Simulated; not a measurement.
# Gaps and forces of glassy CaAl2Si2O8 (156 atoms) up the ladder of functionals, part 2 of 2

Aim: see how levels and forces of glassy CaAl2Si2O8 (156 atoms) change from semilocal to hybrid functionals, and at what cost.

Kohn-Sham DFT, PBE, PAW (set soft_2), plane waves.

The cell: 24 Al, 12 Ca, 96 O and 24 Si. The quench rate of 20 K/ps is orders of magnitude faster than experiment. The starting topology of bonds comes from the classical model. Sampling is at Γ alone, for a cell whose shortest periodic width is 13 Å.

So far. Step 8 (Functional B3LYP): Forces differ from the reference by 153 meV/Å r.m.s., 12 % of their size; the pressure by -2.7 GPa and the gap by +1.9 eV. It took 90 s and 17 cycles; the reference's time can't be set against it, since the two runs asked for unlike analyses. Step 9 (A run with a doubtful setting): The fault in the input: no occupation method (scf.occupations.method removed). The fix is to set scf.occupations.method back to "fixed".

**11. What the reference run shows**

With the settings judged, the reference run is read for its physics.

Neighbours are counted within 2.33 Å (O-Al), 2.12 Å (O-Si), 3.12 Å (O-Ca).

Length of the force by element and coordination:

| element | coordination | atoms | mean length of the force (eV/Å) | spread | least | most |
| --- | --- | --- | --- | --- | --- | --- |
| Al | all | 24 | 1.87 | 0.980 | 0.487 | 3.73 |
| Ca | all | 12 | 0.747 | 0.418 | 0.238 | 1.83 |
| Ca | 5 | 5 | 0.866 | 0.516 | 0.357 | 1.83 |
| Ca | 6 | 3 | 0.433 | 0.143 | 0.238 | 0.577 |
| Ca | 7 | 4 | 0.832 | 0.275 | 0.464 | 1.20 |
| O | all | 96 | 1.88 | 1.02 | 0.364 | 5.08 |
| O | 2 | 35 | 1.83 | 1.17 | 0.364 | 5.08 |
| O | 3 | 51 | 1.97 | 0.905 | 0.369 | 4.08 |
| O | 4 | 10 | 1.61 | 0.994 | 0.534 | 3.83 |
| Si | all | 24 | 2.55 | 1.05 | 0.807 | 4.87 |

Löwdin charges by element and coordination (they lack the spilled electrons, 0.067 e an atom on average):

| element | coordination | atoms | mean charge (e) | spread | least | most |
| --- | --- | --- | --- | --- | --- | --- |
| Al | all | 24 | 1.32 | 0.0486 | 1.16 | 1.40 |
| Ca | all | 12 | 1.80 | 0.019 | 1.78 | 1.84 |
| Ca | 5 | 5 | 1.81 | 0.0178 | 1.78 | 1.83 |
| Ca | 6 | 3 | 1.79 | 0.0147 | 1.78 | 1.81 |
| Ca | 7 | 4 | 1.80 | 0.0192 | 1.79 | 1.84 |
| O | all | 96 | -0.875 | 0.0753 | -1.11 | -0.761 |
| O | 2 | 35 | -0.827 | 0.0415 | -0.941 | -0.761 |
| O | 3 | 51 | -0.893 | 0.0768 | -1.11 | -0.770 |
| O | 4 | 10 | -0.954 | 0.0491 | -1.02 | -0.858 |
| Si | all | 24 | 1.72 | 0.0371 | 1.62 | 1.78 |

Density of states as counts of states in windows of 1 eV (from the Fermi level), total and the larger projections:

| from (eV) | to (eV) | total | O p |
| --- | --- | --- | --- |
| -14 | -11 | 0.0 | 0.0 |
| -11 | -10 | 0.7 | 0.5 |
| -10 | -9 | 4.2 | 2.8 |
| -9 | -8 | 16.4 | 11.2 |
| -8 | -7 | 22.6 | 16.2 |
| -7 | -6 | 41.7 | 31.6 |
| -6 | -5 | 51.1 | 39.9 |
| -5 | -4 | 69.2 | 56.6 |
| -4 | -3 | 97.0 | 84.8 |
| -3 | -2 | 110.6 | 102.3 |
| -2 | -1 | 107.4 | 101.8 |
| -1 | 0 | 54.4 | 52.0 |
| 0 | 1 | 0.7 | 0.7 |
| 1 | 3 | 0.0 | 0.0 |
| 3 | 4 | 2.6 | 0.1 |
| 4 | 5 | 16.8 | 0.9 |

The curve was stored every 0.100 eV, coarse against its broadening of 0.08 eV, so these counts are rough.

With fixed occupations the program's Fermi level is the highest filled level; weight inside the gap is the broadening of levels at its edges.

Between -26 and -14 eV lie 264 more states.

The levels nearest the highest filled one (over half full), pooled over k-points and spins:

| level less the highest filled one (eV) | occupation |
| --- | --- |
| -0.335 | 2 |
| -0.205 | 2 |
| -0.126 | 2 |
| -0.111 | 2 |
| -0.0852 | 2 |
| 0 | 2 |
| 3.44 | 0 |
| 4.06 | 0 |
| 4.30 | 0 |
| 4.61 | 0 |
| 4.66 | 0 |
| 4.73 | 0 |

Electrostatic potential energy in the ac plane at fractional y = 0.145, with atoms of Al and Ca and O and Si within 0.2 Å of it. With pseudopotentials it is smooth inside the atoms' cores, unlike the true potential.

Ten even steps from '0' (-35 eV) to '9' (11 eV), each cell a mean:
```
999999999999876788999987567655101799
999999999998755568999998655568657999
998899999998755568999999866789999999
950059999999886679999998511589999999
741159999999961028999998633789999998
124799999999971028999998777899998874
001689999999998789999999888999999850
113799999999999999999999999999999973
778999999999998888999999999999999998
999999999999987656789999988999999999
999999999999985100378998776778999999
889999999999973000168998766411598877
788999999999986312578999888633698655
789999999999988777889999999999998766
899999997326999988899999999999998888
999999994002899999999999999999999999
999999998546899999999999999998888899
998888999998899999999999999987567899
875445789999999999889999999985357899
851001588999999997225999999998889998
851001588999999997215999999999999999
875446789999999988778999999999999999
888888999999999987778888876789999999
999999999999988888888867656567424899
```
Columns run along a (12.7 Å; values clipped at the 3rd and 97th percentile), rows up along c (12.7 Å). Atoms in or near the plane, at fractional coordinates: Al at (0.73, 0.98), Ca at (0.10, 0.16), Ca at (0.46, 0.52), O at (0.87, 0.98), O at (0.42, 0.79), O at (0.27, 0.35), Si at (0.02, 0.72).

Valence density in the ac plane at fractional y = 0.145, with atoms of Al and Ca and O and Si within 0.2 Å of it. It is the smooth field of the valence electrons, not physical close to the nuclei.

Values in e/Å³, 13 rows by 16 columns, each cell a mean:
```
0.0 0.1 0.1 0.1 0.1 0.1 0.4 0.2 0.1 0.2 0.3 0.1 0.3 2.7 2.5 0.2
0.6 1.8 0.2 0.0 0.0 0.1 0.4 0.2 0.0 0.0 0.3 1.7 0.5 0.2 0.1 0.1
1.2 3.1 0.4 0.0 0.0 0.3 3.9 2.2 0.1 0.0 0.4 1.8 0.5 0.1 0.3 0.2
0.2 0.3 0.1 0.0 0.0 0.1 1.1 0.6 0.1 0.0 0.1 0.2 0.1 0.1 0.5 0.4
0.5 0.2 0.0 0.0 0.0 0.0 0.0 0.1 0.0 0.0 0.1 0.2 0.1 0.0 0.1 0.3
0.1 0.0 0.0 0.0 0.0 0.1 0.8 2.5 0.5 0.0 0.1 0.2 0.5 0.4 0.1 0.1
0.1 0.0 0.0 0.0 0.1 0.1 1.3 4.1 0.8 0.2 0.2 0.4 2.3 1.7 0.2 0.4
0.1 0.0 0.0 0.3 1.2 0.3 0.1 0.2 0.1 0.2 0.2 0.1 0.3 0.2 0.1 0.4
0.1 0.0 0.0 0.8 4.4 0.9 0.1 0.1 0.0 0.0 0.0 0.0 0.0 0.1 0.1 0.2
0.1 0.2 0.1 0.1 0.3 0.1 0.0 0.1 0.1 0.1 0.0 0.0 0.3 1.4 0.4 0.1
0.4 3.7 2.0 0.1 0.1 0.0 0.0 0.5 2.6 0.6 0.0 0.0 0.2 0.9 0.3 0.1
0.2 2.1 1.1 0.0 0.0 0.0 0.1 0.4 1.4 0.4 0.1 0.0 0.0 0.1 0.1 0.0
0.0 0.1 0.1 0.1 0.0 0.1 0.5 0.3 0.2 0.7 0.7 0.1 0.2 1.3 1.2 0.1
```
Columns run along a (12.7 Å), rows up along c (12.7 Å). Atoms in or near the plane, at fractional coordinates: Al at (0.73, 0.98), Ca at (0.10, 0.16), Ca at (0.46, 0.52), O at (0.87, 0.98), O at (0.42, 0.79), O at (0.27, 0.35), Si at (0.02, 0.72).

Mean Löwdin charges: Al +1.32, Ca +1.80, O -0.88, Si +1.72 e (they miss 1.2 % of the electrons, so they add up to more than the cell's charge).

**12. Distances and neighbours**

These statistics describe the geometry on which the runs were made.

Density 2.71 g/cm³, 13.12 Å³ an atom.

g(r), total and by pair (bins of 0.2 Å):

| r (Å) | total | O-O | O-Al | O-Si | O-Ca | Al-Al | Al-Si |
| --- | --- | --- | --- | --- | --- | --- | --- |
| 1.40 | 0.03 | 0.00 | 0.00 | 0.16 | 0.00 | 0.00 | 0.00 |
| 1.60 | 2.61 | 0.00 | 2.17 | 11.60 | 0.00 | 0.00 | 0.00 |
| 1.80 | 1.76 | 0.00 | 8.15 | 1.17 | 0.00 | 0.00 | 0.00 |
| 2.00 | 0.11 | 0.00 | 0.55 | 0.00 | 0.00 | 0.00 | 0.00 |
| 2.20 | 0.09 | 0.00 | 0.00 | 0.00 | 0.97 | 0.00 | 0.00 |
| 2.40 | 0.43 | 0.21 | 0.00 | 0.00 | 3.70 | 0.00 | 0.00 |
| 2.60 | 1.40 | 3.03 | 0.36 | 0.05 | 1.76 | 0.40 | 0.00 |
| 2.80 | 1.26 | 2.69 | 0.26 | 0.04 | 1.10 | 1.42 | 0.89 |
| 3.00 | 0.97 | 1.52 | 0.31 | 0.19 | 0.41 | 1.25 | 2.81 |
| 3.20 | 1.12 | 1.11 | 0.54 | 0.55 | 0.41 | 4.45 | 3.41 |
| 3.40 | 0.96 | 0.68 | 1.20 | 0.91 | 0.60 | 1.96 | 0.74 |
| 3.60 | 0.89 | 0.41 | 1.26 | 1.44 | 0.89 | 0.44 | 0.55 |
| 3.80 | 0.89 | 0.59 | 1.08 | 1.23 | 0.87 | 0.59 | 0.59 |
| 4.00 | 1.03 | 0.67 | 1.44 | 1.53 | 0.80 | 0.53 | 1.06 |
| 4.20 | 1.12 | 0.75 | 1.43 | 2.04 | 1.04 | 0.32 | 0.47 |
| 4.40 | 1.23 | 0.78 | 1.91 | 1.29 | 1.65 | 1.17 | 1.47 |
| 4.60 | 0.97 | 0.93 | 1.07 | 0.92 | 1.31 | 1.06 | 0.34 |
| 4.80 | 0.93 | 1.29 | 0.61 | 0.52 | 1.02 | 1.71 | 0.74 |
| 5.00 | 1.10 | 1.56 | 0.64 | 0.71 | 1.31 | 0.69 | 0.96 |
| 5.20 | 0.97 | 1.33 | 0.60 | 0.83 | 0.84 | 0.94 | 0.78 |
| 5.40 | 0.92 | 1.17 | 0.68 | 0.73 | 0.75 | 1.17 | 1.02 |
| 5.60 | 0.96 | 0.91 | 0.91 | 0.99 | 0.74 | 0.99 | 1.31 |
| 5.80 | 0.95 | 0.92 | 0.96 | 0.86 | 0.94 | 0.84 | 1.52 |
| 6.00 | 1.03 | 0.88 | 1.06 | 1.25 | 0.85 | 1.58 | 1.19 |
| 6.20 | 0.99 | 0.81 | 1.27 | 1.07 | 1.03 | 0.73 | 0.70 |

Bonds by pair of elements; cutoffs follow the first minimum of g(r), held within bounds set by covalent radii, and pairs that aren't listed don't count as bonded:

| pair A-B | cutoff (Å) | bonds | mean length (Å) | spread (Å) | shortest (Å) | B about A | A about B |
| --- | --- | --- | --- | --- | --- | --- | --- |
| O-Al | 2.33 | 96 | 1.77 | 0.08 | 1.62 | 1 | 4 |
| O-Si | 2.12 | 96 | 1.62 | 0.06 | 1.49 | 1 | 4 |
| O-Ca | 3.12 | 71 | 2.54 | 0.205 | 2.21 | 0.74 | 5.92 |

How many atoms have how many bonded neighbours:

| element | mean | 2 | 3 | 4 | 5 | 6 | 7 |
| --- | --- | --- | --- | --- | --- | --- | --- |
| Al | 4 | 0 | 0 | 24 | 0 | 0 | 0 |
| Ca | 5.92 | 0 | 0 | 0 | 5 | 3 | 4 |
| O | 2.74 | 35 | 51 | 10 | 0 | 0 | 0 |
| Si | 4 | 0 | 0 | 24 | 0 | 0 | 0 |

Oxygen atoms by the number of network formers (Si, P, Ge, B, Al, As, Ga) bound to them:

| network formers bound to O | O atoms | per cent |
| --- | --- | --- |
| 0 | 0 | 0 |
| 1 | 11 | 11.5 |
| 2 | 74 | 77.1 |
| 3 | 11 | 11.5 |

Network units: each former by its oxygen neighbours and how many of them bridge to another former:

| former | O neighbours | bridging O | atoms |
| --- | --- | --- | --- |
| Si | 4 | 2 | 2 |
| Si | 4 | 3 | 5 |
| Si | 4 | 4 | 17 |
| Al | 4 | 3 | 2 |
| Al | 4 | 4 | 22 |

Rings of the network by King's shortest-path rule, up to 12 atoms, one path for each pair of neighbours; H, halogens, alkali and alkaline-earth atoms are left out, and the last column divides by all other atoms, bonded or not:

| ring size (atoms) | rings | per network atom |
| --- | --- | --- |
| 4 | 1 | 0.007 |
| 6 | 7 | 0.049 |
| 8 | 14 | 0.097 |
| 10 | 30 | 0.208 |
| 12 | 22 | 0.153 |

For some of the pairs, g(r) has its first main peak near 2.7 Å (O-O), 1.8 Å (O-Al), 1.6 Å (O-Si), 2.4 Å (O-Ca) and 3.1 Å (Al-Si). Counting bonds as in the table, all Al atoms have 4, 42 % of Ca atoms have 5, 53 % of O atoms have 3 and all Si atoms have 4 bonded neighbours. 77 % of the oxygens bridge two formers (Si and Al) and 12 % are non-bridging; 12 % join three. The commonest Al unit has 4 oxygens, 4 of them shared with other formers (22 of 24 atoms). Rings of 10 atoms are the most common (41 % of those counted); sizes run from 4 to 12, where the search stops.

The surroundings of O69, which has 4 bonded neighbours where the commonest count for O is 3, nearest first, numbered as they follow in the input and with coordinates relative to it.

| atom | x | y | z | distance (Å) | bonds | Löwdin charge (e) | Fx | Fy | Fz (eV/Å) |
| --- | --- | --- | --- | --- | --- | --- | --- | --- | --- |
| O69 | 0.00 | 0.00 | 0.00 | 0.00 | 4 | -0.97 | 0.24 | -0.39 | -0.93 |
| Al21 | -0.46 | 1.33 | 1.09 | 1.78 | 4 | 1.16 | 1.31 | -0.68 | 0.15 |
| Al4 | -0.11 | -0.73 | -1.66 | 1.82 | 4 | 1.25 | -0.56 | 0.40 | -0.25 |
| Ca30 | -1.72 | -1.46 | 0.68 | 2.35 | 7 | 1.84 | -0.73 | -0.47 | 0.83 |
| O57 | 1.15 | 1.46 | 1.77 | 2.57 | 4 | -0.98 | 1.09 | 0.20 | -0.40 |
| Ca33 | 2.06 | 1.47 | -0.66 | 2.61 | 5 | 1.80 | -0.38 | 0.86 | 0.01 |
| O48 | -0.84 | -2.28 | -1.31 | 2.76 | 3 | -0.94 | 1.06 | 1.38 | 1.12 |
| O52 | -1.19 | 2.58 | 0.26 | 2.85 | 3 | -1.08 | -1.27 | 1.69 | -1.07 |
| O47 | -1.36 | 0.18 | -2.57 | 2.91 | 3 | -0.97 | 2.26 | 0.65 | -0.59 |
| O60 | -1.60 | 0.78 | 2.31 | 2.92 | 4 | -0.98 | -0.26 | -0.26 | -0.68 |
| O106 | 1.37 | -0.40 | -2.55 | 2.93 | 4 | -0.95 | -0.02 | -0.13 | 0.89 |

The column of bonds counts only the pairs O-Al within 2.33 Å, O-Si within 2.12 Å, O-Ca within 3.12 Å; other neighbours, such as metal atoms beside each other in a compound, aren't counted, and periodic images can show an atom twice.

**13. What came out**

```
free energy per atom                             : -670.6926 eV/atom
pressure                                         : 4.486 GPa
r.m.s. force component                           : 1.256 eV/Å
gap (highest filled to lowest empty level) : 3.441 eV
wall time of the 7 DFT runs                      : 4.7 min
```

What this shows: In order of size, the gap is 3.28 eV (LDA), 3.37 eV (PBEsol), 3.44 eV (PBE), 3.98 eV (r2SCAN), 5.00 eV (HSE06), 5.34 eV (B3LYP) and 5.75 eV (PBE0). Among the changes of functional, dispersion, potentials or spin set against this reference, functional PBE0 moves the forces most, by 159 meV/Å r.m.s. (13 %). The gap changes by +1.56 eV with HSE06.

Between filled and empty levels lie 3.44 eV (at Γ alone); a semilocal functional tends to put such gaps too low. In a disordered cell it changes from sample to sample, and tail or defect levels can set it. Counting bonds as in the table, all Al atoms have 4, 42 % of Ca atoms have 5, 53 % of O atoms have 3 and all Si atoms have 4 bonded neighbours. 77 % of the oxygens bridge two formers (Si and Al) and 12 % are non-bridging; 12 % join three.

**Limits.** The force components of 1.3 eV/Å r.m.s. reflect the temperature of the frame as well as the gap between the generating potential and DFT. The stress is far from hydrostatic: its diagonal is 4.5, 6.8, 2.2 GPa, compression counted positive. The pressure of 4.5 GPa is that of one thermal frame, in which the classical model's bond lengths enter as well as the volume, without the kinetic term.

Calculation beside experiment:

| quantity | measured | this cell | difference | method of the measurement |
| --- | --- | --- | --- | --- |
| nearest Si–O distance | 1.6 Å | 1.62 Å | +1.2 % | high-energy XRD, PDF Gaussian fit |
| number of O about Si | 3.85 | 4 | +3.9 % | high-energy XRD, PDF Gaussian fit |
| nearest Al–O distance | 1.75 Å | 1.76 Å | +0.6 % | high-energy XRD, PDF Gaussian fit |
| number of O about Al | 4 | 4 | +0.0 % | high-energy XRD, PDF Gaussian fit |
| nearest Ca–O distance | 2.36 Å | 2.38 Å | +0.8 % | high-energy XRD, Gaussian fit to PDF |
| number of O about Ca | 5.2 | 5.92 | +13.8 % | high-energy XRD, Gaussian fit to PDF |

The cell differs from the measured distances by up to 1.2 % and neighbour counts by up to 13.8 %. Distances of this cell are positions of the first main peak of g(r), or bond means where the peak is narrow; means over all bonds within a cutoff lie farther out for broad shells. The network comes from the model that made the cell; DFT did not move the atoms, so distances and counts test that model. Our coordination numbers hang on a cutoff, and experiments count neighbours in their own ways.

Wall times in the study that this comes from, which may hold more runs than are used here (SCF and DOS, CaAl2Si2O8, 156 atoms, k-mesh 1×1×1), all on 1 × NVIDIA H100 80GB HBM3 with 6 threads of AMD EPYC 7R13 (Zen 3), shared host:

| level | cutoff | wall time |
| --- | --- | --- |
| PBE | 420 eV | 4.3 s |
| HSE06 | 420 eV | 83 s |
| r2SCAN | 500 eV | 6.5 s |
| LDA | 420 eV | 3.8 s |
| PBE0 | 420 eV | 87 s |
| PBEsol | 420 eV | 4.4 s |
| B3LYP | 420 eV | 90 s |

[Logs are printed without paths, hosts, clocks, repeated set-up lines and the standing remarks that a program may print on its own settings, such as how far it seeks lower states.]

[Hosts, paths, dates, database ids (printed as entryN), source tags and the programs' standing remarks are cut or masked in the printed files.]
